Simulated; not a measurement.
**LiF (001) on Pt(100): work function and capacitance**

Aim: how a film of LiF (001) changes the work function of Pt(100), and how thick it looks to a field.

Calculated with an electronic-structure code; plane-wave DFT, PBE-D3(BJ), built-in PAW.

Report form: the programs' logs are mostly left out.

**1. Set-up**

The cell holds 4 atoms: 4 Pt. Its edges and angles: a = 2.850 Å, b = 2.850 Å, c = 23.751 Å, α = 90.0°, β = 90.0°, γ = 90.0°. Vacuum lies along c.

**2. The bare metal**

The metal alone, strained to the film's lattice, gives the work function from which the change is counted. The dipole correction removes the false field that a one-sided slab makes across the periodic vacuum, so each face gets a flat vacuum level of its own.

input.yaml

```yaml
crystal:
  lattice:
    - [2.84964033, 0.0, 0.0]
    - [0.0, 2.84964033, 0.0]
    - [0.0, 0.0, 23.7512486265]
  atoms:
    - { symbol: Pt, position: [0.5, 0.5, 0.3789274468] }
    - { symbol: Pt, position: [0.0, 0.0, 0.4596424823] }
    - { symbol: Pt, position: [0.5, 0.5, 0.5403575177] }
    - { symbol: Pt, position: [0.0, 0.0, 0.6210725532] }
kpoints:
  mp_grid: { grid: [12, 12, 1] }
hamiltonian:
  xc: pbe
  dispersion: d3bj
scf:
  occupations: { method: fermi_dirac, width: 0.1 }
  convergence: { dr2_threshold: 1.0e-09 }
efield:
  axis: 3
  dipole_correction: true
  ramp_position: 0.97
  ramp_width: 0.06
relax:
  f_tol: 0.005
  max_steps: 90
  constraints: [{ sites: [0, 1] }]
output:
  write_potential: true
  write_density: true
  volumetric_format: npy
```

The run is started by

```console
$ dft run input.yaml --threads 4 --pin off --max-ram 8192MiB --backend cpu --events-out ev --progress --plain --runs-dir out
```

Run time: 50 s. Hardware: 4 threads of AMD EPYC (Zen 3), shared host; peak memory 0.58 GiB; 2.7 min of CPU time.

The steps of the relaxation:

| step | energy less that of the first step (eV) | largest force component (eV/Å) |
| --- | --- | --- |
| 1 | 0.0000 | 0.4041 |
| 2 | -0.0010 | 0.4736 |
| 3 | -0.0193 | 0.0340 |
| 4 | -0.0194 | 0.0028 |

Forces are held to the 8 operations that the run works with; a distortion that breaks them can't arise in this run.

The atoms that moved most (Å):

| atom | dx | dy | dz | length |
| --- | --- | --- | --- | --- |
| Pt4 | 0.000 | 0.000 | -0.101 | 0.101 |
| Pt3 | 0.000 | 0.000 | -0.045 | 0.045 |

The relaxed structure:

```xyz
4
Lattice="2.8496 0.0000 0.0000 0.0000 2.8496 0.0000 0.0000 0.0000 23.7512" Properties=species:S:1:pos:R:3
Pt    1.4248    1.4248    9.0000
Pt    0.0000    0.0000   10.9171
Pt    1.4248    1.4248   12.7896
Pt    0.0000    0.0000   14.6498
```

This step gave:

```yaml
energy_at_zero_smearing: -50092.2898 eV
work_function_upper_face: 5.578 eV
dipole_along_the_normal: 4.61e-4 e·Å
```

Running mean over 1.917 and then 2.015 Å of the planar mean; the ramp of the sawtooth is left out. Electron's electrostatic potential energy less the Fermi level against z:

z (Å), electron's electrostatic potential energy less the Fermi level (eV) and a bar from the least value:
```
      3.0        5.6 ##############################
      3.5        5.6 ##############################
      4.0        5.6 ##############################
      4.5        5.6 ##############################
      5.0        5.6 ##############################
      5.5        5.6 ##############################
      6.0        5.5 ##############################
      6.5        5.1 #############################
      7.0        3.8 ###########################
      7.5        1.0 ######################
      8.0       -2.7 ################
      8.5       -6.4 ##########
      9.0       -9.3 #####
      9.5      -10.9 ##
     10.0      -11.4 #
     10.5      -11.6 #
     11.0      -11.8 
     11.5      -12.0 
     12.0      -12.1 
     12.5      -12.1 
     13.0      -12.1 
     13.5      -11.9 
     14.0      -11.6 #
     14.5      -10.3 ###
     15.0       -7.6 ########
     15.5       -3.9 ##############
     16.0        0.0 ####################
     16.5        3.1 ##########################
     17.0        4.8 #############################
     17.5        5.4 ##############################
     18.0        5.5 ##############################
     18.5        5.6 ##############################
     19.0        5.6 ##############################
     19.5        5.6 ##############################
     20.0        5.6 ##############################
     20.5        5.6 ##############################
```

The relaxation took 4 steps and lowered the energy by 0.019 eV; the largest force on the free atoms ends at 0.0028 eV/Å.

The work function of the upper face is 5.58 eV.

**3. Film on the metal, relaxed, 6 atoms, units 1**

System of this step: 1 unit of LiF (001) on Pt(100). The cell holds 6 atoms: 4 Pt, 1 Li and 1 F. Cell: a = 2.850 Å, b = 2.850 Å, c = 26.523 Å, α = 90.0°, β = 90.0°, γ = 90.0°. Regions: metal, 4 atoms (4 Pt); film, 2 atoms (1 Li and 1 F). Vacuum lies along c.

The structure is relaxed first, because levels and dipoles at a surface follow the positions of the outer atoms.

input.yaml, the sections that differ from step 2:

```yaml
crystal:
  lattice:
    - [2.84964033, 0.0, 0.0]
    - [0.0, 2.84964033, 0.0]
    - [0.0, 0.0, 26.5232486265]
  atoms:
    - { symbol: Pt, position: [0.5, 0.5, 0.3393249495] }
    - { symbol: Pt, position: [0.0, 0.0, 0.4116042883] }
    - { symbol: Pt, position: [0.5, 0.5, 0.4838836272] }
    - { symbol: Pt, position: [0.0, 0.0, 0.5561629661] }
    - { symbol: Li, position: [0.0, 0.0, 0.6606750505] }
    - { symbol: F, position: [0.5, 0.5, 0.6606750505] }
# kpoints, hamiltonian, scf, efield, relax, output: as in step 2
```

The job ended after 67 s (4 threads; peak memory 0.68 GiB; 3.6 min of CPU time).

Step by step:

| step | energy less that of the first step (eV) | largest force component (eV/Å) |
| --- | --- | --- |
| 1 | 0.0000 | 0.6980 |
| 2 | -0.0365 | 0.5081 |
| 3 | -0.0554 | 0.0426 |
| 4 | -0.0559 | 0.0076 |
| 5 | -0.0559 | 0.0004 |

Forces are held to the 8 operations that the run works with; a distortion that breaks them can't arise in this run.

The atoms that moved most (Å):

| atom | dx | dy | dz | length |
| --- | --- | --- | --- | --- |
| F6 | 0.000 | 0.000 | 0.203 | 0.203 |
| Li5 | 0.000 | 0.000 | 0.176 | 0.176 |
| Pt4 | 0.000 | 0.000 | -0.109 | 0.109 |
| Pt3 | 0.000 | 0.000 | -0.046 | 0.046 |

Final coordinates:

```cif
data_structure
_symmetry_space_group_name_H-M 'P 1'
_symmetry_Int_Tables_number 1
_cell_length_a 2.8496
_cell_length_b 2.8496
_cell_length_c 26.5232
_cell_angle_alpha 90.000
_cell_angle_beta 90.000
_cell_angle_gamma 90.000
_cell_volume 215.38
loop_
_atom_site_label
_atom_site_type_symbol
_atom_site_fract_x
_atom_site_fract_y
_atom_site_fract_z
_atom_site_occupancy
Pt1 Pt 0.50000 0.50000 0.33932 1
Pt2 Pt 0.00000 0.00000 0.41160 1
Pt3 Pt 0.50000 0.50000 0.48213 1
Pt4 Pt 0.00000 0.00000 0.55204 1
Li5 Li 0.00000 0.00000 0.66732 1
F6 F 0.50000 0.50000 0.66832 1
```

This step gave:

```
energy at zero smearing        : -51108.4660 eV
work function, upper face      : 5.337 eV
work function, lower face      : 5.587 eV
dipole along the normal        : 0.01123 e·Å
step between the vacuum levels : -0.2502 eV
```

Running mean over 1.917 and then 2.015 Å of the planar mean; the ramp of the sawtooth is left out. The electron's electrostatic potential energy less the Fermi level by z:

| z (Å) | electron's electrostatic potential energy less the Fermi level (eV) |
| --- | --- |
| 3.5 | 5.59 |
| 4.0 | 5.59 |
| 4.5 | 5.59 |
| 5.0 | 5.58 |
| 5.5 | 5.56 |
| 6.0 | 5.47 |
| 6.5 | 5.11 |
| 7.0 | 3.78 |
| 7.5 | 1.04 |
| 8.0 | -2.67 |
| 8.5 | -6.43 |
| 9.0 | -9.36 |
| 9.5 | -10.9 |
| 10.0 | -11.4 |
| 10.5 | -11.6 |
| 11.0 | -11.8 |
| 11.5 | -12.0 |
| 12.0 | -12.1 |
| 12.5 | -12.1 |
| 13.0 | -12.1 |
| 13.5 | -12.0 |
| 14.0 | -11.6 |
| 14.5 | -10.3 |
| 15.0 | -7.65 |
| 15.5 | -4.15 |
| 16.0 | -1.21 |
| 16.5 | 0.329 |
| 17.0 | 0.320 |
| 17.5 | -0.422 |
| 18.0 | -0.209 |
| 18.5 | 1.19 |
| 19.0 | 2.86 |
| 19.5 | 4.35 |
| 20.0 | 5.13 |
| 20.5 | 5.30 |
| 21.0 | 5.33 |
| 21.5 | 5.34 |
| 22.0 | 5.34 |
| 22.5 | 5.34 |
| 23.0 | 5.34 |

The relaxation took 5 steps and lowered the energy by 0.056 eV; the largest force on the free atoms ends at 4.2e-4 eV/Å.

The work function is now 5.34 eV, -0.24 eV from the bare metal.

**4. Atoms held, 6 atoms, units 1, field 0.1 V/Å**

A sawtooth potential applies the field, turning back in the middle of the vacuum. With the dipole correction the typed value is the field outside the slab. The induced dipole is small, so the SCF threshold is tight.

input.yaml

```yaml
crystal:
  lattice:
    - [2.84964033, 0.0, 0.0]
    - [0.0, 2.84964033, 0.0]
    - [0.0, 0.0, 26.5232486265]
  atoms:
    - { symbol: Pt, position: [0.5, 0.5, 0.3393249495] }
    - { symbol: Pt, position: [0.0, 0.0, 0.4116042883] }
    - { symbol: Pt, position: [0.5, 0.5, 0.4821348465] }
    - { symbol: Pt, position: [0.0, 0.0, 0.5520430212] }
    - { symbol: Li, position: [0.0, 0.0, 0.6673194006] }
    - { symbol: F, position: [0.5, 0.5, 0.6683203523] }
kpoints:
  mp_grid: { grid: [12, 12, 1] }
hamiltonian:
  xc: pbe
  dispersion: d3bj
scf:
  occupations: { method: fermi_dirac, width: 0.1 }
  convergence: { dr2_threshold: 1.0e-10 }
efield:
  axis: 3
  dipole_correction: true
  ramp_position: 0.9682
  ramp_width: 0.0673
  amplitude: 0.1
output:
  write_potential: true
  write_density: true
  volumetric_format: npy
```

Elapsed: 29 s, on 4 threads; peak memory 0.71 GiB.

This step gave:

* energy at zero smearing: -51108.4694 eV
* dipole along the normal: 0.05690 e·Å

The dipole is 0.0569 e·Å.

**5. Single point, 6 atoms, units 1, field -0.1 V/Å**

input.yaml: that of step 4 with these lines changed.

```diff
@@ -25,3 +25,3 @@
   ramp_width: 0.0673
-  amplitude: 0.1
+  amplitude: -0.1
 output:
```

The job ended after 30 s (4 threads; peak memory 0.72 GiB; 1.7 min of CPU time).

Numbers from this step:

```yaml
energy_at_zero_smearing: -51108.4672 eV
dipole_along_the_normal: -0.03438 e·Å
```

The dipole is -0.0344 e·Å.

**6. Response with the atoms held, 6 atoms, units 1**

This step: plane-wave DFT, PBE-D3(BJ), built-in PAW; a film on a metal in a field, atoms held.

The two fields give this film's response with the atoms held: the electronic part.

Numbers from this step:

```yaml
equivalent_conductor_thickness_p_eps_0ae: 10.17 Å
distance_between_the_outer_atoms: 8.726 Å
vacuum_equivalent_thickness: 0.07634 Å
film_thickness: 3.084 Å
```

Local field over the applied field, running mean. From the potentials at -0.1 and 0.1 V/Å; running mean over 1.917 and then 2.015 Å. Local field over applied field against z:

| z (Å) | local field over applied field |
| --- | --- |
| 4.5 | 0.996 |
| 5.0 | 0.989 |
| 5.5 | 0.970 |
| 6.0 | 0.926 |
| 6.5 | 0.838 |
| 7.0 | 0.695 |
| 7.5 | 0.511 |
| 8.0 | 0.316 |
| 8.5 | 0.156 |
| 9.0 | 0.0544 |
| 9.5 | 0.00812 |
| 10.0 | -0.00133 |
| 10.5 | 0.00195 |
| 11.0 | 0.00454 |
| 11.5 | 0.00533 |
| 12.0 | 0.00532 |
| 12.5 | 0.00497 |
| 13.0 | 0.00306 |
| 13.5 | 2.6e-4 |
| 14.0 | 0.00421 |
| 14.5 | 0.0329 |
| 15.0 | 0.0941 |
| 15.5 | 0.181 |
| 16.0 | 0.270 |
| 16.5 | 0.331 |
| 17.0 | 0.365 |
| 17.5 | 0.401 |
| 18.0 | 0.470 |
| 18.5 | 0.584 |
| 19.0 | 0.720 |
| 19.5 | 0.842 |
| 20.0 | 0.927 |
| 20.5 | 0.972 |
| 21.0 | 0.990 |
| 21.5 | 0.997 |
| 22.0 | 0.999 |

Electrons, planar mean, per unit field. The induced electron density by z:

z (Å), induced electron density (e/Å³ per V/Å) and a bar from the least value:
```
      4.5    0.00001 ##############
      5.0    0.00004 ##############
      5.5    0.00011 ##############
      6.0    0.00030 ###############
      6.5    0.00076 #################
      7.0    0.00179 #####################
      7.5    0.00350 ###########################
      8.0    0.00423 ##############################
      8.5    0.00032 ###############
      9.0    0.00040 ###############
      9.5   -0.00017 #############
     10.0   -0.00026 #############
     10.5    0.00020 ##############
     11.0   -0.00015 #############
     11.5    0.00008 ##############
     12.0   -0.00001 ##############
     12.5   -0.00016 #############
     13.0   -0.00006 #############
     13.5    0.00018 ##############
     14.0    0.00007 ##############
     14.5    0.00004 ##############
     15.0    0.00006 ##############
     15.5   -0.00308 ##
     16.0   -0.00229 #####
     16.5    0.00017 ##############
     17.0    0.00196 #####################
     17.5   -0.00029 ############
     18.0   -0.00112 #########
     18.5   -0.00350 
     19.0   -0.00198 ######
     19.5   -0.00080 ##########
     20.0   -0.00029 ############
     20.5   -0.00009 #############
     21.0   -0.00003 #############
     21.5   -0.00001 ##############
     22.0    0.00000 ##############
```

By hand: between -0.1 and 0.1 V/Å the dipole changes by 0.09128 e·Å, a slope of 0.4564 e·Å²/V. A perfect conductor of thickness t has p = ε₀AEt, so t = 180.95 × 0.4564 / 8.120 = 10.17 Å (e/ε₀ = 180.95 V·Å, A in Å²).

From the metal's top layer to the film's top atom it is 3.1 Å, gap included. Seen from far outside, the potential is that of a bare conductor whose surface lies 0.08 Å under the top atom: the vacuum-equivalent thickness, 0.08 Å.

**7. Field on, atoms free, 6 atoms, units 1, field 0.1 V/Å**

This step: plane-wave DFT, PBE-D3(BJ), built-in PAW.

Now the atoms may follow the field. A weak field makes forces of meV/Å to tens of meV/Å, so the force tolerance is set well below the usual one.

input.yaml: that of step 5 with these lines changed.

```diff
@@ -25,3 +25,7 @@
   ramp_width: 0.0673
-  amplitude: -0.1
+  amplitude: 0.1
+relax:
+  f_tol: 0.001
+  max_steps: 60
+  constraints: [{ sites: [0, 1] }]
 output:
```

Wall time 60 s (4 threads); peak memory 0.67 GiB; 3.4 min of CPU time.

Step by step:

| step | energy less that of the first step (eV) | largest force component (eV/Å) |
| --- | --- | --- |
| 1 | 0.0000 | 0.0437 |
| 2 | -0.0002 | 0.0131 |
| 3 | -0.0002 | 0.0044 |
| 4 | -0.0002 | 0.0003 |

Forces are held to the 8 operations that the run works with; a distortion that breaks them can't arise in this run.

The atoms that moved most (Å):

| atom | dx | dy | dz | length |
| --- | --- | --- | --- | --- |
| F6 | 0.000 | 0.000 | -0.011 | 0.011 |

The relaxed structure:

```xyz
6
Lattice="2.8496 0.0000 0.0000 0.0000 2.8496 0.0000 0.0000 0.0000 26.5232" Properties=species:S:1:pos:R:3
Pt    1.4248    1.4248    9.0000
Pt    0.0000    0.0000   10.9171
Pt    1.4248    1.4248   12.7878
Pt    0.0000    0.0000   14.6418
Li    0.0000    0.0000   17.7000
F     1.4248    1.4248   17.7153
```

Numbers from this step:

```
energy at zero smearing : -51108.4696 eV
dipole along the normal : 0.06182 e·Å
```

The relaxation took 4 steps and lowered the energy by 2.4e-4 eV; the largest force on the free atoms ends at 3.5e-4 eV/Å.

The dipole is 0.0618 e·Å.

**8. Field on, atoms free, 6 atoms, units 1, field -0.1 V/Å**

The opposite sign, again from the field-free geometry; the difference of the two cancels what relaxes without a field.

input.yaml: that of step 7 with these lines changed.

```diff
@@ -25,3 +25,3 @@
   ramp_width: 0.0673
-  amplitude: 0.1
+  amplitude: -0.1
 relax:
```

Wall time 65 s (4 threads); peak memory 0.66 GiB; 3.5 min of CPU time.

Relaxation path:

| step | energy less that of the first step (eV) | largest force component (eV/Å) |
| --- | --- | --- |
| 1 | 0.0000 | 0.0444 |
| 2 | -0.0002 | 0.0135 |
| 3 | -0.0002 | 0.0044 |
| 4 | -0.0003 | 0.0004 |

Forces are held to the 8 operations that the run works with; a distortion that breaks them can't arise in this run.

The atoms that moved most (Å):

| atom | dx | dy | dz | length |
| --- | --- | --- | --- | --- |
| F6 | 0.000 | 0.000 | 0.012 | 0.012 |

Final coordinates:

```xyz
6
Lattice="2.8496 0.0000 0.0000 0.0000 2.8496 0.0000 0.0000 0.0000 26.5232" Properties=species:S:1:pos:R:3
Pt    1.4248    1.4248    9.0000
Pt    0.0000    0.0000   10.9171
Pt    1.4248    1.4248   12.7879
Pt    0.0000    0.0000   14.6422
Li    0.0000    0.0000   17.6998
F     1.4248    1.4248   17.7377
```

Numbers from this step:

```yaml
energy_at_zero_smearing: -51108.4674 eV
dipole_along_the_normal: -0.03940 e·Å
```

The relaxation took 4 steps and lowered the energy by 2.5e-4 eV; the largest force on the free atoms ends at 3.6e-4 eV/Å.

The dipole is -0.0394 e·Å.

**9. Response with the atoms relaxed, 6 atoms, units 1**

This step: plane-wave DFT, PBE-D3(BJ), built-in PAW; a film on a metal in a field, atoms relaxed.

The two relaxed runs give the static response.

This step gave:

| Quantity | Value |
| --- | --- |
| equivalent conductor thickness p/(ε₀AE) | 11.28 Å |
| distance between the outer atoms | 8.738 Å |
| vacuum-equivalent thickness | -1.016 Å |
| film thickness | 3.096 Å |

Local field over the applied field, running mean. From the potentials at -0.1 and 0.1 V/Å; running mean over 1.917 and then 2.015 Å. Table of local field over applied field by z:

z (Å), local field over applied field and a bar from the least value:
```
      4.5      0.996 ##############################
      5.0      0.989 ##############################
      5.5      0.970 #############################
      6.0      0.926 ############################
      6.5      0.838 #########################
      7.0      0.695 #####################
      7.5      0.511 ################
      8.0      0.317 ##########
      8.5      0.156 ######
      9.0      0.054 ###
      9.5      0.008 ##
     10.0     -0.003 #
     10.5     -0.002 #
     11.0      0.000 #
     11.5      0.003 #
     12.0      0.002 #
     12.5      0.001 #
     13.0      0.001 #
     13.5      0.001 #
     14.0      0.012 ##
     14.5      0.045 ###
     15.0      0.071 ###
     15.5     -0.047 
     16.0     -0.039 
     16.5      0.085 ####
     17.0      0.093 ####
     17.5      0.390 #############
     18.0      0.436 ##############
     18.5      0.306 ##########
     19.0      0.477 ###############
     19.5      0.530 #################
     20.0      0.713 ######################
     20.5      0.944 ############################
     21.0      0.987 ##############################
     21.5      0.997 ##############################
     22.0      0.999 ##############################
```

From the metal's top layer to the film's top atom it is 3.1 Å, gap included. Seen from far outside, the potential is that of a bare conductor whose surface lies 1.02 Å over the top atom: the vacuum-equivalent thickness, -1.02 Å.

(Part 1 of 3 ends here.)

[Logs are printed without paths, hosts, clocks, repeated set-up lines and the standing remarks that a program may print on its own settings, such as how far it seeks lower states.]

[Hosts, paths, dates, database ids (printed as entryN), source tags and the programs' standing remarks are cut or masked in the printed files.]

[Maps of the electrostatic potential energy from the program leave out the sawtooth potential of an applied field or a dipole correction, so their vacuum need not be flat; planar profiles and work functions include it.]
